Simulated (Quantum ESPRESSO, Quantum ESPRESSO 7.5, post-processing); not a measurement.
# H-GeGe-H chair, 1 layer, stepped through biaxial strain

What law, if any, do the results for H-GeGe-H chair, 1 layer follow against biaxial strain?

Main program and level: Quantum ESPRESSO 7.5; plane-wave DFT, PBE, GBRV ultrasoft pseudopotentials.

This is a report of a sequence of runs, with most program output left out.

**1. The starting structure**

The cell holds 4 atoms: 2 H and 2 Ge. Cell: a = 3.960 Å, b = 3.960 Å, c = 18.820 Å, α = 90.0°, β = 90.0°, γ = 120.0°. Vacuum lies along c.

Set-up: Cell and atoms are first relaxed; each strained cell is then held and the atoms relax in it. A periodic run with 15 Å of vacuum in the starting cell gives the vacuum levels, and bands follow along a path.

Members -2, -1, 0, 1 and 2 took the same steps and show in the table alone.

This sheet is a model structure: its symmetry is held, and its stability is not tested here.

**2. Variable-cell relaxation of the reference**

What the set-up leaves free in this member is relaxed.

The input, ref.relax.in:

```
&control
  prefix = 'ref.relax'
  outdir = './out'
  pseudo_dir = './pseudo'
  nstep = 80
  forc_conv_thr = 0.0004
  calculation = 'vc-relax'
  etot_conv_thr = 1e-06
/
&system
  ibrav = 0
  nat = 4
  ntyp = 2
  ecutwfc = 50
  ecutrho = 250
  occupations = 'smearing'
  smearing = 'fd'
  degauss = 0.004
/
&electrons
  conv_thr = 1e-09
  mixing_beta = 0.4
  electron_maxstep = 120
  mixing_mode = 'plain'
/
&ions
/
&cell
  cell_dofree = '2Dxy'
  press_conv_thr = 0.3
/
ATOMIC_SPECIES
  H   1.0080  h_pbe_v1.4.uspp.F.UPF
  Ge  72.6300  ge_pbe_v1.4.uspp.F.UPF
CELL_PARAMETERS angstrom
  3.96000000000000 0.00000000000000 0.00000000000000
  -1.98000000000000 3.42946059898638 0.00000000000000
  0.00000000000000 0.00000000000000 18.82000000000000
ATOMIC_POSITIONS crystal
  H   0.666666666700 0.333333333300 0.398512221041
  Ge  0.666666666700 0.333333333300 0.478746014878
  Ge  0.333333333300 0.666666666700 0.521253985122
  H   0.333333333300 0.666666666700 0.601487778959
K_POINTS automatic
  12 12 1 0 0 0
```

On the command line:

```console
$ OMP_NUM_THREADS=1 mpirun -n 4 pw.x -nk 4 -in ref.relax.in > ref.relax.out
```

It took 4.4 min on 4 MPI ranks of Arm Neoverse V1, shared host; peak memory 0.8 GiB.

Step by step:

```csv
step,energy less that of the first step (eV),largest force (eV/Å),volume (Å³)
1,0.0000,0.7253,255.59
2,-0.0258,0.1726,256.28
3,-0.0332,0.0914,257.44
4,-0.0387,0.1595,258.72
5,-0.0455,0.1809,260.64
6,-0.0530,0.1777,263.54
7,-0.0580,0.1621,267.27
8,-0.0590,0.1169,268.17
9,-0.0602,0.1019,268.93
10,-0.0610,0.1110,269.17
11,-0.0615,0.0668,269.30
12,-0.0617,0.0194,269.38
13,-0.0617,0.0025,269.44
14,-0.0617,0.0001,269.46
15,-0.0635,0.0002,269.46
```

```csv
cell as run,before,after,change
a (Å),3.960,4.066,+2.7 %
b (Å),3.960,4.066,+2.7 %
```

The atoms that moved most (Å, along periodic axes as changes of fractional coordinates times the final cell, across vacuum about the mean position):

```csv
atom,dx,dy,dz,length
Ge2,0.000,0.000,0.032,0.032
Ge3,0.000,0.000,-0.032,0.032
H1,0.000,0.000,-0.009,0.009
H4,0.000,0.000,0.009,0.009
```

The relaxed structure:

```xyz
4
Lattice="4.0660 0.0000 0.0000 -2.0330 3.5213 0.0000 0.0000 0.0000 18.8200" Properties=species:S:1:pos:R:3
H     2.0330    1.1738    7.4906
Ge    2.0330    1.1738    9.0422
Ge    0.0000    2.3475    9.7778
H     0.0000    2.3475   11.3294
```

 The last row is no step: it is a fresh SCF in the final cell with a new plane-wave basis, -2 meV from the row before.

This step gave:

- free energy: -5845.0788 eV
- Fermi energy: -2.136 eV

**3. Relaxation with pw.x, -4 %**

The input, m0.relax.in:

```
&control
  prefix = 'm0.relax'
  outdir = './out'
  pseudo_dir = './pseudo'
  nstep = 40
  forc_conv_thr = 0.0003
  calculation = 'relax'
  tstress = .true.
/
&system
  ibrav = 0
  nat = 4
  ntyp = 2
  ecutwfc = 50
  ecutrho = 250
  occupations = 'smearing'
  smearing = 'fd'
  degauss = 0.002
/
&electrons
  conv_thr = 1e-09
  mixing_beta = 0.4
  electron_maxstep = 120
  mixing_mode = 'plain'
/
&ions
/
ATOMIC_SPECIES
  H   1.0080  h_pbe_v1.4.uspp.F.UPF
  Ge  72.6300  ge_pbe_v1.4.uspp.F.UPF
CELL_PARAMETERS angstrom
  3.90340348992000 0.00000000000000 0.00000000000000
  -1.95170174496000 3.38044658400000 0.00000000000000
  0.00000000000000 0.00000000000000 18.82000000000000
ATOMIC_POSITIONS crystal
  H   0.666666666700 0.333333333300 0.398011510800
  Ge  0.666666666700 0.333333333300 0.480455740500
  Ge  0.333333333300 0.666666666700 0.519544259500
  H   0.333333333300 0.666666666700 0.601988489200
K_POINTS automatic
  12 12 1 0 0 0
```

On the command line:

```console
$ OMP_NUM_THREADS=1 mpirun -n 4 pw.x -nk 4 -in m0.relax.in > m0.relax.out
```

Wall time 2.1 min (4 MPI ranks); peak memory 0.76 GiB; 8.3 min of CPU time.

Relaxation path:

```csv
step,energy less that of the first step (eV),largest force (eV/Å)
1,0.0000,0.5518
2,-0.0088,0.2309
3,-0.0128,0.2130
4,-0.0155,0.1890
5,-0.0175,0.1144
6,-0.0184,0.0285
7,-0.0184,0.0062
```

The atoms that moved most (Å):

```csv
atom,dx,dy,dz,length
Ge2,0.000,0.000,-0.035,0.035
Ge3,0.000,0.000,0.035,0.035
H4,0.000,0.000,0.030,0.030
H1,0.000,0.000,-0.030,0.030
```

The relaxed structure:

```xyz
4
Lattice="3.9034 0.0000 0.0000 -1.9517 3.3804 0.0000 0.0000 0.0000 18.8200" Properties=species:S:1:pos:R:3
H     1.9517    1.1268    7.4604
Ge    1.9517    1.1268    9.0069
Ge    0.0000    2.2536    9.8131
H     0.0000    2.2536   11.3596
```

The relaxation lowers the energy by 5 meV an atom.

Read from the output:

* free energy: -5844.9851 eV
* Fermi energy: -1.303 eV

**4. SCF with pw.x, -4 %**

The self-consistent run of this member.

The input, m0.scf.in:

```
&control
  prefix = 'm0.scf'
  outdir = './out'
  pseudo_dir = './pseudo'
  calculation = 'scf'
  tprnfor = .true.
/
&system
  ibrav = 0
  nat = 4
  ntyp = 2
  ecutwfc = 40
  ecutrho = 200
  occupations = 'smearing'
  smearing = 'fd'
  degauss = 0.002
  nbnd = 19
/
&electrons
  conv_thr = 1e-09
  mixing_beta = 0.4
  electron_maxstep = 120
  mixing_mode = 'plain'
/
ATOMIC_SPECIES
  H   1.0080  h_pbe_v1.4.uspp.F.UPF
  Ge  72.6300  ge_pbe_v1.4.uspp.F.UPF
CELL_PARAMETERS angstrom
  3.90340348992000 0.00000000000000 0.00000000000000
  -1.95170174496000 3.38044658400000 0.00000000000000
  0.00000000000000 0.00000000000000 18.82000000000000
ATOMIC_POSITIONS crystal
  H   0.666666666700 0.333333333300 0.396407429800
  Ge  0.666666666700 0.333333333300 0.478582353900
  Ge  0.333333333300 0.666666666700 0.521417646100
  H   0.333333333300 0.666666666700 0.603592570200
K_POINTS automatic
  12 12 1 0 0 0
```

On the command line:

```console
$ OMP_NUM_THREADS=1 mpirun -n 4 pw.x -nk 4 -in m0.scf.in > m0.scf.out
```

It took 16 s on 4 MPI ranks; peak memory 0.45 GiB; 63 s of CPU time.

Read from the output:

- free energy: -5844.9742 eV
- Fermi energy: -1.297 eV
- valence top, on the run's zero: -2.084 eV
- conduction bottom, on the run's zero: -0.4280 eV
- gap by band count: 1.657 eV

**5. Potential by pp.x, -4 %**

plot_num = 11 writes the bare and Hartree potential, from which vacuum levels or, in a crystal, the mean potential are read.

The input, m0.pot.in:

```
&inputpp
  prefix = 'm0.scf'
  outdir = './out'
  filplot = 'm0.pot.dat'
  plot_num = 11
/
```

On the command line:

```console
$ OMP_NUM_THREADS=1 mpirun -n 4 pp.x -in m0.pot.in > m0.pot.out
```

It took 0.9 s on 4 MPI ranks; peak memory 0.1 GiB.

Read from the output:

```
slope of the potential above                                          : 4.32e-6 eV/Å
upper vacuum line continued to the top atoms, over the valence top    : 4.510 eV
slope of the potential below                                          : -1.58e-6 eV/Å
lower vacuum line continued to the bottom atoms, over the valence top : 4.510 eV
vacuum level at the upper face over the valence top of the mesh       : 4.510 eV
vacuum level at the lower face over the valence top of the mesh       : 4.510 eV
```

Electrostatic potential energy of an electron; zero at the highest filled level of the SCF mesh. Potential energy, planar mean against z:

```csv
z (Å),"potential energy, planar mean (eV)"
0.0,4.51
0.5,4.51
1.0,4.51
1.5,4.51
2.0,4.51
2.5,4.51
3.0,4.51
3.5,4.51
4.0,4.51
4.5,4.51
5.0,4.51
5.5,4.50
6.0,4.48
6.5,4.35
7.0,3.77
7.5,2.49
8.0,1.93
8.5,-3.43
9.0,-8.04
9.5,-10.5
10.0,-6.59
10.5,-1.08
11.0,2.45
11.5,2.77
12.0,4.09
12.5,4.42
13.0,4.49
13.5,4.51
14.0,4.51
14.5,4.51
15.0,4.51
15.5,4.51
16.0,4.51
16.5,4.51
17.0,4.51
17.5,4.51
18.0,4.51
18.5,4.51
```

**6. Band structure, -4 %**

Bands along a path place the edges.

m0.bands.in is the input of step 4 with these lines changed:

```diff
@@ -1,7 +1,6 @@
 &control
-  prefix = 'm0.scf'
+  prefix = 'm0.bands'
   outdir = './out'
   pseudo_dir = './pseudo'
-  calculation = 'scf'
-  tprnfor = .true.
+  calculation = 'bands'
 /
@@ -16,6 +15,6 @@
   degauss = 0.002
-  nbnd = 19
+  nbnd = 21
 /
 &electrons
-  conv_thr = 1e-09
+  conv_thr = 1e-07
   mixing_beta = 0.4
@@ -36,3 +35,7 @@
   H   0.333333333300 0.666666666700 0.603592570200
-K_POINTS automatic
-  12 12 1 0 0 0
+K_POINTS crystal_b
+4
+  0.0000000000 0.0000000000 0.0000000000 12
+  0.5000000000 0.0000000000 0.0000000000 12
+  0.3333333333 0.3333333333 0.0000000000 12
+  0.0000000000 0.0000000000 0.0000000000 1
```

On the command line:

```console
$ cp -r out/m0.scf.save out/m0.bands.save
$ cp out/m0.scf.xml out/m0.bands.xml
$ OMP_NUM_THREADS=1 mpirun -n 4 pw.x -nk 4 -in m0.bands.in > m0.bands.out
```

The job ended after 15 s (4 MPI ranks; peak memory 0.35 GiB).

Read from the output:

```
valence top, on the run's zero : -2.085 eV
```

Band numbers count within the set of bands kept for display. The electronic bands at the labelled points (eV, zero at the highest filled level of the SCF mesh; v1 is the highest filled band, c1 the lowest empty one):

```csv
point,v4,v3,v2,v1,c1,c2,c3,c4
Γ,-6.72,-3.04,0.00,0.00,1.66,3.21,3.95,4.18
halfway,-6.79,-3.28,-3.00,-1.04,2.33,3.78,4.27,5.14
M,-8.04,-4.14,-3.26,-1.71,1.97,3.30,4.30,6.48
halfway,-8.17,-3.99,-3.31,-2.80,3.49,3.65,4.65,5.02
K,-8.76,-3.73,-3.51,-3.51,3.86,4.20,4.20,6.99
halfway,-6.89,-3.39,-3.12,-1.83,3.61,3.90,4.12,5.15
Γ,-6.72,-3.04,0.00,0.00,1.66,3.21,3.95,4.18
```

Along this path the valence top lies at Γ and the conduction bottom at Γ.

**7. Relaxing the ions, -3 %**

The input, m1.relax.in:

```
&control
  prefix = 'm1.relax'
  outdir = './out'
  pseudo_dir = './pseudo'
  nstep = 40
  forc_conv_thr = 0.0003
  calculation = 'relax'
  tstress = .true.
/
&system
  ibrav = 0
  nat = 4
  ntyp = 2
  ecutwfc = 50
  ecutrho = 250
  occupations = 'smearing'
  smearing = 'fd'
  degauss = 0.002
/
&electrons
  conv_thr = 1e-09
  mixing_beta = 0.4
  electron_maxstep = 120
  mixing_mode = 'plain'
/
&ions
/
ATOMIC_SPECIES
  H   1.0080  h_pbe_v1.4.uspp.F.UPF
  Ge  72.6300  ge_pbe_v1.4.uspp.F.UPF
CELL_PARAMETERS angstrom
  3.94406394294000 0.00000000000000 0.00000000000000
  -1.97203197147000 3.41565956925000 0.00000000000000
  0.00000000000000 0.00000000000000 18.82000000000000
ATOMIC_POSITIONS crystal
  H   0.666666666700 0.333333333300 0.398011510800
  Ge  0.666666666700 0.333333333300 0.480455740500
  Ge  0.333333333300 0.666666666700 0.519544259500
  H   0.333333333300 0.666666666700 0.601988489200
K_POINTS automatic
  12 12 1 0 0 0
```

On the command line:

```console
$ OMP_NUM_THREADS=1 mpirun -n 4 pw.x -nk 4 -in m1.relax.in > m1.relax.out
```

Run time: 2.1 min. Hardware: 4 MPI ranks; peak memory 0.78 GiB.

Step by step:

```csv
step,energy less that of the first step (eV),largest force (eV/Å)
1,0.0000,0.3932
2,-0.0045,0.1669
3,-0.0065,0.1517
4,-0.0079,0.1368
5,-0.0090,0.0867
6,-0.0095,0.0218
7,-0.0095,0.0051
```

The atoms that moved most (Å):

```csv
atom,dx,dy,dz,length
Ge2,0.000,0.000,-0.026,0.026
Ge3,0.000,0.000,0.026,0.026
H4,0.000,0.000,0.022,0.022
H1,0.000,0.000,-0.022,0.022
```

Final coordinates:

```cif
data_structure
_symmetry_space_group_name_H-M 'P 1'
_symmetry_Int_Tables_number 1
_cell_length_a 3.9441
_cell_length_b 3.9441
_cell_length_c 18.8200
_cell_angle_alpha 90.000
_cell_angle_beta 90.000
_cell_angle_gamma 120.000
_cell_volume 253.54
loop_
_atom_site_label
_atom_site_type_symbol
_atom_site_fract_x
_atom_site_fract_y
_atom_site_fract_z
_atom_site_occupancy
H1 H 0.66667 0.33333 0.39684 1
Ge2 Ge 0.66667 0.33333 0.47909 1
Ge3 Ge 0.33333 0.66667 0.52091 1
H4 H 0.33333 0.66667 0.60316 1
```

The relaxation lowers the energy by 2 meV an atom.

Read from the output:

* free energy: -5845.0266 eV
* Fermi energy: -1.486 eV

**8. Self-consistent run, -3 %**

The input, m1.scf.in:

```
&control
  prefix = 'm1.scf'
  outdir = './out'
  pseudo_dir = './pseudo'
  calculation = 'scf'
  tprnfor = .true.
/
&system
  ibrav = 0
  nat = 4
  ntyp = 2
  ecutwfc = 40
  ecutrho = 200
  occupations = 'smearing'
  smearing = 'fd'
  degauss = 0.002
  nbnd = 19
/
&electrons
  conv_thr = 1e-09
  mixing_beta = 0.4
  electron_maxstep = 120
  mixing_mode = 'plain'
/
ATOMIC_SPECIES
  H   1.0080  h_pbe_v1.4.uspp.F.UPF
  Ge  72.6300  ge_pbe_v1.4.uspp.F.UPF
CELL_PARAMETERS angstrom
  3.94406394294000 0.00000000000000 0.00000000000000
  -1.97203197147000 3.41565956925000 0.00000000000000
  0.00000000000000 0.00000000000000 18.82000000000000
ATOMIC_POSITIONS crystal
  H   0.666666666700 0.333333333300 0.396841294600
  Ge  0.666666666700 0.333333333300 0.479086756000
  Ge  0.333333333300 0.666666666700 0.520913244000
  H   0.333333333300 0.666666666700 0.603158705400
K_POINTS automatic
  12 12 1 0 0 0
```

On the command line:

```console
$ OMP_NUM_THREADS=1 mpirun -n 4 pw.x -nk 4 -in m1.scf.in > m1.scf.out
```

Wall time 16 s (4 MPI ranks); peak memory 0.44 GiB.

This step gave:

| Property | Result |
| --- | --- |
| free energy | -5845.0157 eV |
| Fermi energy | -1.485 eV |
| valence top, on the run's zero | -2.249 eV |
| conduction bottom, on the run's zero | -0.7542 eV |
| gap by band count | 1.495 eV |

**9. Relaxing the ions, 3 %**

The input, m7.relax.in:

```
&control
  prefix = 'm7.relax'
  outdir = './out'
  pseudo_dir = './pseudo'
  nstep = 40
  forc_conv_thr = 0.0003
  calculation = 'relax'
  tstress = .true.
/
&system
  ibrav = 0
  nat = 4
  ntyp = 2
  ecutwfc = 50
  ecutrho = 250
  occupations = 'smearing'
  smearing = 'fd'
  degauss = 0.002
/
&electrons
  conv_thr = 1e-09
  mixing_beta = 0.4
  electron_maxstep = 120
  mixing_mode = 'plain'
/
&ions
/
ATOMIC_SPECIES
  H   1.0080  h_pbe_v1.4.uspp.F.UPF
  Ge  72.6300  ge_pbe_v1.4.uspp.F.UPF
CELL_PARAMETERS angstrom
  4.18802666106000 0.00000000000000 0.00000000000000
  -2.09401333053000 3.62693748075000 0.00000000000000
  0.00000000000000 0.00000000000000 18.82000000000000
ATOMIC_POSITIONS crystal
  H   0.666666666700 0.333333333300 0.398011510800
  Ge  0.666666666700 0.333333333300 0.480455740500
  Ge  0.333333333300 0.666666666700 0.519544259500
  H   0.333333333300 0.666666666700 0.601988489200
K_POINTS automatic
  12 12 1 0 0 0
```

On the command line:

```console
$ OMP_NUM_THREADS=1 mpirun -n 4 pw.x -nk 4 -in m7.relax.in > m7.relax.out
```

Run time: 2.2 min. Hardware: 4 MPI ranks; peak memory 0.85 GiB.

Relaxation path:

```csv
step,energy less that of the first step (eV),largest force (eV/Å)
1,0.0000,0.2903
2,-0.0025,0.1326
3,-0.0037,0.1116
4,-0.0045,0.1095
5,-0.0052,0.0829
6,-0.0057,0.0270
7,-0.0057,0.0070
```

The atoms that moved most (Å):

```csv
atom,dx,dy,dz,length
Ge3,0.000,0.000,-0.022,0.022
Ge2,0.000,0.000,0.022,0.022
H1,0.000,0.000,0.018,0.018
H4,0.000,0.000,-0.018,0.018
```

Final coordinates:

```cif
data_structure
_symmetry_space_group_name_H-M 'P 1'
_symmetry_Int_Tables_number 1
_cell_length_a 4.1880
_cell_length_b 4.1880
_cell_length_c 18.8200
_cell_angle_alpha 90.000
_cell_angle_beta 90.000
_cell_angle_gamma 120.000
_cell_volume 285.87
loop_
_atom_site_label
_atom_site_type_symbol
_atom_site_fract_x
_atom_site_fract_y
_atom_site_fract_z
_atom_site_occupancy
H1 H 0.66667 0.33333 0.39899 1
Ge2 Ge 0.66667 0.33333 0.48161 1
Ge3 Ge 0.33333 0.66667 0.51839 1
H4 H 0.33333 0.66667 0.60101 1
```

The relaxation lowers the energy by 1 meV an atom.

Numbers from this step:

* free energy: -5845.0382 eV
* Fermi energy: -2.696 eV

**10. SCF with pw.x, 3 %**

The input, m7.scf.in:

```
&control
  prefix = 'm7.scf'
  outdir = './out'
  pseudo_dir = './pseudo'
  calculation = 'scf'
  tprnfor = .true.
/
&system
  ibrav = 0
  nat = 4
  ntyp = 2
  ecutwfc = 40
  ecutrho = 200
  occupations = 'smearing'
  smearing = 'fd'
  degauss = 0.002
  nbnd = 19
/
&electrons
  conv_thr = 1e-09
  mixing_beta = 0.4
  electron_maxstep = 120
  mixing_mode = 'plain'
/
ATOMIC_SPECIES
  H   1.0080  h_pbe_v1.4.uspp.F.UPF
  Ge  72.6300  ge_pbe_v1.4.uspp.F.UPF
CELL_PARAMETERS angstrom
  4.18802666106000 0.00000000000000 0.00000000000000
  -2.09401333053000 3.62693748075000 0.00000000000000
  0.00000000000000 0.00000000000000 18.82000000000000
ATOMIC_POSITIONS crystal
  H   0.666666666700 0.333333333300 0.398986388100
  Ge  0.666666666700 0.333333333300 0.481614453900
  Ge  0.333333333300 0.666666666700 0.518385546100
  H   0.333333333300 0.666666666700 0.601013611900
K_POINTS automatic
  12 12 1 0 0 0
```

On the command line:

```console
$ OMP_NUM_THREADS=1 mpirun -n 4 pw.x -nk 4 -in m7.scf.in > m7.scf.out
```

The job ended after 16 s (4 MPI ranks; peak memory 0.54 GiB; 62 s of CPU time).

Numbers from this step:

```
free energy                          : -5845.0272 eV
valence top, on the run's zero       : -3.003 eV
conduction bottom, on the run's zero : -2.409 eV
gap by band count                    : 0.5937 eV
```

**11. Relaxation with pw.x, 4 %**

The input, m8.relax.in:

```
&control
  prefix = 'm8.relax'
  outdir = './out'
  pseudo_dir = './pseudo'
  nstep = 40
  forc_conv_thr = 0.0003
  calculation = 'relax'
  tstress = .true.
/
&system
  ibrav = 0
  nat = 4
  ntyp = 2
  ecutwfc = 50
  ecutrho = 250
  occupations = 'smearing'
  smearing = 'fd'
  degauss = 0.002
/
&electrons
  conv_thr = 1e-09
  mixing_beta = 0.4
  electron_maxstep = 120
  mixing_mode = 'plain'
/
&ions
/
ATOMIC_SPECIES
  H   1.0080  h_pbe_v1.4.uspp.F.UPF
  Ge  72.6300  ge_pbe_v1.4.uspp.F.UPF
CELL_PARAMETERS angstrom
  4.22868711408000 0.00000000000000 0.00000000000000
  -2.11434355704000 3.66215046600000 0.00000000000000
  0.00000000000000 0.00000000000000 18.82000000000000
ATOMIC_POSITIONS crystal
  H   0.666666666700 0.333333333300 0.398011510800
  Ge  0.666666666700 0.333333333300 0.480455740500
  Ge  0.333333333300 0.666666666700 0.519544259500
  H   0.333333333300 0.666666666700 0.601988489200
K_POINTS automatic
  12 12 1 0 0 0
```

On the command line:

```console
$ OMP_NUM_THREADS=1 mpirun -n 4 pw.x -nk 4 -in m8.relax.in > m8.relax.out
```

It took 2.5 min on 4 MPI ranks; peak memory 0.88 GiB; 10 min of CPU time.

Step by step:

```csv
step,energy less that of the first step (eV),largest force (eV/Å)
1,0.0000,0.3705
2,-0.0041,0.1704
3,-0.0061,0.1418
4,-0.0074,0.1403
5,-0.0084,0.1080
6,-0.0093,0.0372
7,-0.0094,0.0096
8,-0.0094,0.0016
```

The atoms that moved most (Å):

```csv
atom,dx,dy,dz,length
Ge3,0.000,0.000,-0.028,0.028
Ge2,0.000,0.000,0.028,0.028
H1,0.000,0.000,0.024,0.024
H4,0.000,0.000,-0.024,0.024
```

The relaxation lowers the energy by 2 meV an atom.

This step gave:

* free energy: -5845.0075 eV
* Fermi energy: -2.854 eV

**12. Self-consistent run, 4 %**

The input, m8.scf.in:

```
&control
  prefix = 'm8.scf'
  outdir = './out'
  pseudo_dir = './pseudo'
  calculation = 'scf'
  tprnfor = .true.
/
&system
  ibrav = 0
  nat = 4
  ntyp = 2
  ecutwfc = 40
  ecutrho = 200
  occupations = 'smearing'
  smearing = 'fd'
  degauss = 0.002
  nbnd = 19
/
&electrons
  conv_thr = 1e-09
  mixing_beta = 0.4
  electron_maxstep = 120
  mixing_mode = 'plain'
/
ATOMIC_SPECIES
  H   1.0080  h_pbe_v1.4.uspp.F.UPF
  Ge  72.6300  ge_pbe_v1.4.uspp.F.UPF
CELL_PARAMETERS angstrom
  4.22868711408000 0.00000000000000 0.00000000000000
  -2.11434355704000 3.66215046600000 0.00000000000000
  0.00000000000000 0.00000000000000 18.82000000000000
ATOMIC_POSITIONS crystal
  H   0.666666666700 0.333333333300 0.399269445300
  Ge  0.666666666700 0.333333333300 0.481940807500
  Ge  0.333333333300 0.666666666700 0.518059192500
  H   0.333333333300 0.666666666700 0.600730554700
K_POINTS automatic
  12 12 1 0 0 0
```

On the command line:

```console
$ OMP_NUM_THREADS=1 mpirun -n 4 pw.x -nk 4 -in m8.scf.in > m8.scf.out
```

It took 20 s on 4 MPI ranks; peak memory 0.45 GiB.

Read from the output:

- free energy: -5844.9964 eV
- valence top, on the run's zero: -3.094 eV
- conduction bottom, on the run's zero: -2.634 eV
- gap by band count: 0.4601 eV

**13. The series side by side**

The series in one table, energies over the lowest:

```csv
biaxial strain,energy (eV),gap along the path (eV),upper vacuum level over the valence top of the mesh (eV),lower vacuum level over that top (eV)
-4 %,0.0937,1.657,4.51,4.51
-3 %,0.0522,1.495,4.635,4.635
-2 %,0.0232,1.336,4.748,4.748
-1 %,0.0061,1.179,4.85,4.85
0 %,0.0000,1.026,4.942,4.942
1 %,0.0042,0.8776,5.024,5.024
2 %,0.0180,0.7332,5.097,5.097
3 %,0.0406,0.5937,5.163,5.163
4 %,0.0713,0.4601,5.219,5.219
```

**14. A check by hand**

A parabola through the energies within ±2 % has E = 51.50 eV × ε² -0.124 eV × ε; for the curvature, over A = 14.318 Å² this is 51.50 × 1/14.318 × 16.02 = 58 N/m.

**15. Results**

* C11 + C12: 58 N/m
* gap along the path, at -4 % and at 4 %: 1.66, 0.46 eV
* upper vacuum level over the valence top of the mesh, at -4 % and at 4 %: 4.51, 5.22 eV
* lower vacuum level over that top, at -4 % and at 4 %: 4.51, 5.22 eV

**Reading.** The series holds 9 members; C11 + C12: 58 N/m (PBE, GBRV ultrasoft). The energy is lowest near zero strain. From -4 % to 4 % the gap along the path falls from 1.66 to 0.46 eV. From -4 % to 4 % the upper vacuum level over the valence top of the mesh rises from 4.51 to 5.22 eV. From -4 % to 4 % the lower vacuum level over that top rises from 4.51 to 5.22 eV. Semilocal gaps are too small; the 1×1 cell can't ripple over many cells under compression as a free sheet would. No spin-orbit coupling.

[Logs are printed without paths, hosts, clocks, repeated set-up lines and the standing remarks that a program may print on its own settings, such as how far it seeks lower states.]

[Hosts, paths, dates, database ids (printed as entryN), source tags and the programs' standing remarks are cut or masked in the printed files.]

[Maps of the electrostatic potential energy from the unnamed code leave out the sawtooth potential of an applied field or a dipole correction, so their vacuum need not be flat; planar profiles and work functions include it.]
